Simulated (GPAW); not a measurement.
**1T-NiI2 monolayer: work function by functional and basis**

How far do functional and basis move the work function of 1T-NiI2 monolayer? Where a layer proves gapped, the work function hangs on where the smearing puts the Fermi level, and the band edges take its place.

Program: GPAW 26.7.0. Level of theory: GPAW, PAW setups; layer in a repeated cell with vacuum, relaxation of atoms and in-plane cell, in the first sound run; inputs show where later runs differ. Results are calculated unless marked as measured.

Report form: the programs' logs are mostly left out.

### 1. The structure

The cell holds 3 atoms: 2 I and 1 Ni. Cell: a = 3.970 Å, b = 3.970 Å, c = 18.403 Å, α = 90.0°, β = 90.0°, γ = 120.0°. Vacuum lies along c.

As a file:

```cif
data_structure
_symmetry_space_group_name_H-M 'P 1'
_symmetry_Int_Tables_number 1
_cell_length_a 3.9700
_cell_length_b 3.9700
_cell_length_c 18.4034
_cell_angle_alpha 90.000
_cell_angle_beta 90.000
_cell_angle_gamma 120.000
_cell_volume 251.19
loop_
_atom_site_label
_atom_site_type_symbol
_atom_site_fract_x
_atom_site_fract_y
_atom_site_fract_z
_atom_site_occupancy
I1 I 0.66667 0.33333 0.43470 1
Ni2 Ni 0.00000 0.00000 0.50000 1
I3 I 0.33333 0.66667 0.56530 1
```

### 2. Relaxation

Forces are removed first; all later runs use this geometry.

File run.py:

```python
import json
import numpy as np
from ase import Atoms
from ase.filters import FrechetCellFilter
from ase.optimize import BFGS
from gpaw import GPAW, PW

slab = Atoms(
    ['I', 'Ni', 'I'],
    positions=[
        [1.98500, 1.14604, 8.00000],
        [0.00000, 0.00000, 9.20171],
        [-0.00000, 2.29208, 10.40342]],
    cell=[[3.97, 0.0, 0.0], [-1.985, 3.43812, 0.0], [0.0, 0.0, 18.4034]],
    pbc=[True, True, True],
    magmoms=[0.0, 2.0, 0.0])

slab.calc = GPAW(mode=PW(600), xc='PBE', kpts={'size': (9, 9, 1), 'gamma': True},
                 occupations={'name': 'fermi-dirac', 'width': 0.05}, nbands='160%',
                 convergence={'density': 1e-05}, maxiter=200,
                 symmetry={'tolerance': 1e-3}, txt='slab.txt')
result = {}
# The in-plane cell is free; stress needs a cell that repeats along all three vectors
path = []
opt = BFGS(FrechetCellFilter(slab, mask=[1, 1, 0, 0, 0, 1]), maxstep=0.2)
opt.attach(lambda: path.append((slab.get_potential_energy(), slab.positions.tolist(), slab.get_forces().tolist())))
result['relaxed'] = bool(opt.run(fmax=0.02, steps=45))
result['path'] = path
result['cell'] = slab.cell.tolist()
print('in-plane lattice', slab.cell.cellpar().round(4)[[0, 1, 5]])
energy = slab.get_potential_energy()
fermi = slab.calc.get_fermi_level()
v = slab.calc.get_electrostatic_potential().mean((0, 1)) - fermi
n = slab.calc.get_pseudo_density().mean((0, 1))
L = slab.cell[2, 2]
z = np.arange(len(v)) * L / len(v)
low, high = slab.positions[:, 2].min(), slab.positions[:, 2].max()
below, above = np.interp([low - 5.8, high + 5.8], z, v)
slopes = [np.interp(x, z, np.gradient(v, z)) for x in (low - 5.8, high + 5.8)]
eps = np.array([[slab.calc.get_eigenvalues(k, s) for k in range(len(slab.calc.get_ibz_k_points()))]
                for s in range(slab.calc.get_number_of_spins())]) - fermi
top, bottom = eps[eps < 0].max(), eps[eps > 0].min()
dipole = slab.get_dipole_moment()[2]
print(f'energy {energy:.4f} eV, Fermi level {fermi:.4f} eV, dipole {dipole:.5f} e A')
print(f'potential 5.8 A off the faces, from the Fermi level: lower {below:.4f} eV, upper {above:.4f} eV')
print(f'slope of the potential there: lower {slopes[0]:.5f}, upper {slopes[1]:.5f} eV/A')
print(f'nearest levels on the mesh: {top:.4f} and {bottom:.4f} eV')
print('magnetic moment', round(slab.get_magnetic_moment(), 3))
result.update(energy=energy, fermi=fermi, dipole=dipole, below=below, above=above, slopes=slopes, edges=[top, bottom],
              z=z.tolist(), v=v.tolist(), n=n.tolist(), positions=slab.positions.tolist(),
              forces=slab.get_forces(apply_constraint=False).tolist(), moments=slab.get_magnetic_moments().tolist())
json.dump(result, open('result.json', 'w'))
```

The run is started by

```bash
OMP_NUM_THREADS=1 OPENBLAS_NUM_THREADS=1 python run.py
```

It took 16 min on 1 thread of Arm Neoverse V2, shared host; peak memory 0.54 GiB.

This step gave:

* dipole along the normal: 4.08e-4 e·Å
* levels nearest the Fermi level on the mesh: -0.1809, 0.2484 eV from the Fermi level
* site moments: 0.1983, 1.287, 0.1983 μB
* sum of the site moments: 1.684 μB

Table of electrostatic potential energy of an electron (without an applied field's), less the Fermi level, planar mean by z:

z (Å), electrostatic potential energy of an electron (without an applied field's), less the Fermi level, planar mean (eV) and a bar from the least value:
```
      0.0        5.1 ##############################
      0.5        5.1 ##############################
      1.0        5.1 ##############################
      1.5        5.1 ##############################
      2.0        5.1 ##############################
      2.5        5.1 ##############################
      3.0        5.1 ##############################
      3.5        5.1 ##############################
      4.0        5.1 ##############################
      4.5        5.1 ##############################
      5.0        5.1 ##############################
      5.5        5.0 ##############################
      6.0        4.7 #############################
      6.5        3.3 ###########################
      7.0       -2.1 ###################
      7.5      -14.2 
      8.0      -11.8 ####
      8.5       -3.2 #################
      9.0       -5.2 ##############
      9.5       -4.4 ###############
     10.0       -4.0 ################
     10.5      -13.9 
     11.0      -12.0 ###
     11.5       -0.5 #####################
     12.0        3.7 ############################
     12.5        4.8 ##############################
     13.0        5.0 ##############################
     13.5        5.1 ##############################
     14.0        5.1 ##############################
     14.5        5.1 ##############################
     15.0        5.1 ##############################
     15.5        5.1 ##############################
     16.0        5.1 ##############################
     16.5        5.1 ##############################
     17.0        5.1 ##############################
     17.5        5.1 ##############################
     18.0        5.1 ##############################
```

The pseudo valence density, planar mean by z:

| z (Å) | pseudo valence density, planar mean (e/Å³) |
| --- | --- |
| 4.0 | 6.0e-5 |
| 4.5 | 2.5e-4 |
| 5.0 | 0.00109 |
| 5.5 | 0.00468 |
| 6.0 | 0.0202 |
| 6.5 | 0.0810 |
| 7.0 | 0.241 |
| 7.5 | 0.185 |
| 8.0 | 0.274 |
| 8.5 | 0.353 |
| 9.0 | 1.20 |
| 9.5 | 0.946 |
| 10.0 | 0.336 |
| 10.5 | 0.223 |
| 11.0 | 0.229 |
| 11.5 | 0.205 |
| 12.0 | 0.0636 |
| 12.5 | 0.0153 |
| 13.0 | 0.00347 |
| 13.5 | 8.0e-4 |
| 14.0 | 1.9e-4 |
| 14.5 | 4.6e-5 |

Site moment by atom:

| atom | site moment (μB) |
| --- | --- |
| I1 | 0.20 |
| Ni2 | 1.29 |
| I3 | 0.20 |

The relaxation lowered the energy of the cell by 0.819 eV (energies extrapolated to zero smearing; the optimiser's log prints free energies). The largest force left on a free atom is 0.0092 eV/Å.

### 3. Plane waves, PBE

The work function is the vacuum plateau of the electrostatic potential less the Fermi level; a dipole layer lets the two faces have plateaus of their own.

This step: GPAW, PAW setups; slab in vacuum (GPAW 26.7.0).

The cell differs from the one that the last finished run ended in (c 18.403 → 19.033 Å).

run.py, as its differences from that of step 2:

```diff
@@ -3,4 +3,2 @@
 from ase import Atoms
-from ase.filters import FrechetCellFilter
-from ase.optimize import BFGS
 from gpaw import GPAW, PW
@@ -10,22 +8,15 @@
     positions=[
-        [1.98500, 1.14604, 8.00000],
-        [0.00000, 0.00000, 9.20171],
-        [-0.00000, 2.29208, 10.40342]],
-    cell=[[3.97, 0.0, 0.0], [-1.985, 3.43812, 0.0], [0.0, 0.0, 18.4034]],
-    pbc=[True, True, True],
+        [1.98494, 1.14601, 8.00000],
+        [0.00000, -0.00000, 9.51644],
+        [-0.00000, 2.29201, 11.03289]],
+    cell=[[3.96988, -0.0, 0.0], [-1.98494, 3.43802, 0.0], [0.0, 0.0, 19.0329]],
+    pbc=[True, True, False],
     magmoms=[0.0, 2.0, 0.0])
 
-slab.calc = GPAW(mode=PW(600), xc='PBE', kpts={'size': (9, 9, 1), 'gamma': True},
+slab.calc = GPAW(mode=PW(400), xc='PBE', kpts={'size': (9, 9, 1), 'gamma': True},
                  occupations={'name': 'fermi-dirac', 'width': 0.05}, nbands='160%',
                  convergence={'density': 1e-05}, maxiter=200,
+                 poissonsolver={'dipolelayer': 'xy'},
                  symmetry={'tolerance': 1e-3}, txt='slab.txt')
 result = {}
-# The in-plane cell is free; stress needs a cell that repeats along all three vectors
-path = []
-opt = BFGS(FrechetCellFilter(slab, mask=[1, 1, 0, 0, 0, 1]), maxstep=0.2)
-opt.attach(lambda: path.append((slab.get_potential_energy(), slab.positions.tolist(), slab.get_forces().tolist())))
-result['relaxed'] = bool(opt.run(fmax=0.02, steps=45))
-result['path'] = path
-result['cell'] = slab.cell.tolist()
-print('in-plane lattice', slab.cell.cellpar().round(4)[[0, 1, 5]])
 energy = slab.get_potential_energy()
```

The job ended after 56 s (1 thread; peak memory 0.28 GiB).

Numbers from this step:

| Property | Result |
| --- | --- |
| dipole along the normal | 7.91e-6 e·Å |
| levels nearest the Fermi level on the mesh | -0.1812, 0.2487 eV from the Fermi level |
| upper work function | 5.083 eV |
| lower work function | 5.081 eV |
| site moments | 0.1982, 1.287, 0.1982 μB |
| upper ionisation energy | 5.264 eV |

Electrostatic potential energy of an electron (without an applied field's), less the Fermi level, planar mean against z:

z (Å), electrostatic potential energy of an electron (without an applied field's), less the Fermi level, planar mean (eV) and a bar from the least value:
```
      0.0        5.1 ##############################
      0.5        5.1 ##############################
      1.0        5.1 ##############################
      1.5        5.1 ##############################
      2.0        5.1 ##############################
      2.5        5.1 ##############################
      3.0        5.1 ##############################
      3.5        5.1 ##############################
      4.0        5.1 ##############################
      4.5        5.1 ##############################
      5.0        5.1 ##############################
      5.5        5.0 ##############################
      6.0        4.9 ##############################
      6.5        4.4 #############################
      7.0        2.0 ##########################
      7.5       -6.3 ##############
      8.0      -16.2 
      8.5       -7.5 ############
      9.0       -3.1 ###################
      9.5       -5.9 ###############
     10.0       -3.2 ##################
     10.5       -6.8 #############
     11.0      -16.3 
     11.5       -7.1 #############
     12.0        1.7 #########################
     12.5        4.3 #############################
     13.0        4.9 ##############################
     13.5        5.0 ##############################
     14.0        5.1 ##############################
     14.5        5.1 ##############################
     15.0        5.1 ##############################
     15.5        5.1 ##############################
     16.0        5.1 ##############################
     16.5        5.1 ##############################
     17.0        5.1 ##############################
     17.5        5.1 ##############################
     18.0        5.1 ##############################
     18.5        5.1 ##############################
```

The pseudo valence density, planar mean by z:

z (Å), pseudo valence density, planar mean (e/Å³) and a bar from the least value:
```
     0.00       0.00 
     0.63       0.00 
     1.27       0.00 
     1.90       0.00 
     2.54       0.00 
     3.17       0.00 
     3.81       0.00 
     4.44       0.00 
     5.29       0.00 
     5.92       0.01 
     6.56       0.04 #
     7.19       0.20 #####
     7.82       0.18 #####
     8.46       0.33 ########
     9.09       0.61 ###############
     9.73       1.20 ##############################
    10.36       0.34 ########
    11.00       0.14 ####
    11.63       0.27 #######
    12.27       0.07 ##
    12.90       0.01 
    13.53       0.00 
    14.38       0.00 
    15.01       0.00 
    15.65       0.00 
    16.28       0.00 
    16.92       0.00 
    17.55       0.00 
    18.19       0.00 
    18.82       0.00
```

The layer is gapped, so the Fermi level lies somewhere inside the gap, set by smearing and numerics, and these work functions are no property of the material; the band edges below the vacuum level are. The potential is flat to 4.7e-5 eV/Å where it is read, so the vacuum is wide enough.

### 4. Self-consistent run: xc = "RPBE"

The same geometry under RPBE, to see how far the functional moves the levels against the vacuum.

run.py, as its differences from that of step 3:

```diff
@@ -15,3 +15,3 @@
 
-slab.calc = GPAW(mode=PW(400), xc='PBE', kpts={'size': (9, 9, 1), 'gamma': True},
+slab.calc = GPAW(mode=PW(400), xc='RPBE', kpts={'size': (9, 9, 1), 'gamma': True},
                  occupations={'name': 'fermi-dirac', 'width': 0.05}, nbands='160%',
```

Wall time 57 s (1 thread); peak memory 0.28 GiB.

Numbers from this step:

```
dipole along the normal                    : 7.22e-6 e·Å
levels nearest the Fermi level on the mesh : -0.2228, 0.2895 eV from the Fermi level
upper work function                        : 4.992 eV
lower work function                        : 4.990 eV
site moments                               : 0.1970, 1.304, 0.1970 μB
upper ionisation energy                    : 5.215 eV
sum of the site moments                    : 1.698 μB
```

Electrostatic potential energy of an electron (without an applied field's), less the Fermi level, planar mean against z:

z (Å), electrostatic potential energy of an electron (without an applied field's), less the Fermi level, planar mean (eV) and a bar from the least value:
```
        0        5.0 ##############################
        1        5.0 ##############################
        2        5.0 ##############################
        3        5.0 ##############################
        4        5.0 ##############################
        5        5.0 ##############################
        6        4.8 ##############################
        7        1.9 ##########################
        8      -16.3 
        9       -3.2 ##################
       10       -3.4 ##################
       11      -16.4 
       12        1.6 #########################
       13        4.8 ##############################
       14        5.0 ##############################
       15        5.0 ##############################
       16        5.0 ##############################
       17        5.0 ##############################
       18        5.0 ##############################
```

Table of pseudo valence density, planar mean by z:

z (Å), pseudo valence density, planar mean (e/Å³) and a bar from the least value:
```
     0.00       0.00 
     0.42       0.00 
     1.06       0.00 
     1.48       0.00 
     2.11       0.00 
     2.54       0.00 
     2.96       0.00 
     3.60       0.00 
     4.02       0.00 
     4.65       0.00 
     5.08       0.00 
     5.50       0.00 
     6.13       0.01 
     6.56       0.04 #
     7.19       0.20 #####
     7.61       0.27 #######
     8.04       0.14 ####
     8.67       0.34 ########
     9.09       0.61 ###############
     9.73       1.20 ##############################
    10.15       0.36 #########
    10.79       0.24 ######
    11.21       0.18 #####
    11.63       0.27 #######
    12.27       0.07 ##
    12.69       0.02 #
    13.32       0.00 
    13.75       0.00 
    14.17       0.00 
    14.80       0.00 
    15.23       0.00 
    15.86       0.00 
    16.28       0.00 
    16.71       0.00 
    17.34       0.00 
    17.76       0.00 
    18.40       0.00 
    18.82       0.00
```

Force by atom:

| atom | x (eV/Å) | y (eV/Å) | z (eV/Å) | size |
| --- | --- | --- | --- | --- |
| I1 | 0.000 | 0.000 | -0.220 | 0.220 |
| Ni2 | 0.000 | 0.000 | 0.000 | 0.000 |
| I3 | 0.000 | 0.000 | 0.220 | 0.220 |

The highest filled level lies 0.223 eV under the Fermi level, so the ionisation energy from the upper face is 4.992 + 0.223 = 5.215 eV, against 5.264 eV in the base run.

### 5. OptPBE vdW: xc = "optPBE-vdW"

The same geometry under optPBE-vdW, to see how far the functional moves the levels against the vacuum (the van der Waals functionals take revPBE setups).

run.py, as its differences from that of step 4:

```diff
@@ -15,3 +15,3 @@
 
-slab.calc = GPAW(mode=PW(400), xc='RPBE', kpts={'size': (9, 9, 1), 'gamma': True},
+slab.calc = GPAW(mode=PW(400), xc='optPBE-vdW', kpts={'size': (9, 9, 1), 'gamma': True},
                  occupations={'name': 'fermi-dirac', 'width': 0.05}, nbands='160%',
```

Elapsed: 67 s, on 1 thread; peak memory 0.48 GiB.

This step gave:

* dipole along the normal: 7.59e-6 e·Å
* levels nearest the Fermi level on the mesh: -0.1513, 0.2197 eV from the Fermi level
* upper work function: 5.321 eV
* lower work function: 5.319 eV
* site moments: 0.2021, 1.271, 0.2021 μB
* sum of the site moments: 1.675 μB

Electrostatic potential energy of an electron (without an applied field's), less the Fermi level, planar mean against z:

z (Å), electrostatic potential energy of an electron (without an applied field's), less the Fermi level, planar mean (eV) and a bar from the least value:
```
        0        5.3 ##############################
        1        5.3 ##############################
        2        5.3 ##############################
        3        5.3 ##############################
        4        5.3 ##############################
        5        5.3 ##############################
        6        5.1 ##############################
        7        2.1 ##########################
        8      -16.1 
        9       -3.1 ##################
       10       -3.2 ##################
       11      -16.2 
       12        1.8 #########################
       13        5.1 ##############################
       14        5.3 ##############################
       15        5.3 ##############################
       16        5.3 ##############################
       17        5.3 ##############################
       18        5.3 ##############################
```

The highest filled level lies 0.151 eV under the Fermi level, so the ionisation energy from the upper face is 5.321 + 0.151 = 5.473 eV, against 5.264 eV in the base run.

(Part 1 of 2 ends here.)

[Logs are printed without paths, hosts, clocks, repeated set-up lines and the standing remarks that a program may print on its own settings, such as how far it seeks lower states.]

[Hosts, paths, dates, database ids (printed as entryN), source tags and the programs' standing remarks are cut or masked in the printed files.]
